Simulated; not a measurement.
## Al2O2 3 layers, AB: dipole of the cell against applied field, fitted and tested on a withheld row

System: Al2O2 3 layers, AB, 6 O and 6 Al in the cell. Cell as run: a = 2.932, b = 2.932, c = 34.929 Å, angles 90.0, 90.0, 120.0°, 12 atoms. From the study “3-layer Al2O2 (AB) in a perpendicular field”.

Method: plane-wave DFT, PBEsol-D3(BJ), built-in PAW; response to a field along the normal, atoms held. Semilocal functionals give gaps that are too small, and excitons are not included.

Results; the value marked ? is withheld:

```
applied field (V/Å)  dipole of the cell (e·Å)
              -0.05                   -0.0293
                  0                    0.0000
               0.05                    0.0293
                0.1                    0.0586
                0.2                         ?
                0.3                    0.1818
```

Q: Fit the rows given and predict the dipole of the cell at applied field = 0.2 V/Å.

**Law.** In a weak field the induced dipole is proportional to the field, so the points should lie on a straight line whose intercept is the permanent dipole. In symbols, p = c0 + c1 F, with dipole of the cell in e·Å.

**Fit.** Least squares on 5 rows: the means are 0.08 for F and 0.04808 for the value; the sums about the means are Sxx = 0.073 and Sxy = 0.044098. So c1 = Sxy/Sxx = 0.604082 and c0 = 0.04808 − c1 × 0.08 = -2.4658e-4.

```
applied field (V/Å)  computed       fit  computed − fit
              -0.05   -0.0293  -0.03045         0.00115
                  0    0.0000  -0.00025         0.00025
               0.05    0.0293   0.02996        -0.00066
                0.1    0.0586   0.06016        -0.00156
                0.3    0.1818   0.18098         0.00082
```

The slope, 0.604 e Å²/V, is the response of the cell; times 14.40 eV Å it is a polarisability volume α of 8.7 Å³. Over the cell's area of 7.447 Å², 4πα/A = 14.7 Å, which in a slab model is d (1 − 1/ε).

**Prediction.** At applied field = 0.2 V/Å the law predicts 0.12057 e·Å. The computed value is 0.1179 e·Å, 0.00267 below the prediction (2.2 % of it). The row lies between fitted rows, so this is an interpolation. The miss is 2.7 times the rms residual of the fit, 0.00099.

Measured cost of this study's runs, whether or not they are used above (PBEsol-D3(BJ), AlO, 12 atoms, k-mesh 18×18×1, cutoff 420 eV), all on 4 threads of Arm Neoverse N1, shared host:

| run | runs | wall time |
| --- | --- | --- |
| SCF, bands and DOS | 2 | 86 to 96 s each |
| SCF and bands | 4 | 41 to 42 s each |

[Logs are printed without paths, hosts, clocks, repeated set-up lines and the standing remarks that a program may print on its own settings, such as how far it seeks lower states.]

[Hosts, paths, dates, database ids (printed as entryN), source tags and the programs' standing remarks are cut or masked in the printed files.]

[Maps of the electrostatic potential energy from the program leave out the sawtooth potential of an applied field or a dipole correction, so their vacuum need not be flat; planar profiles and work functions include it.]
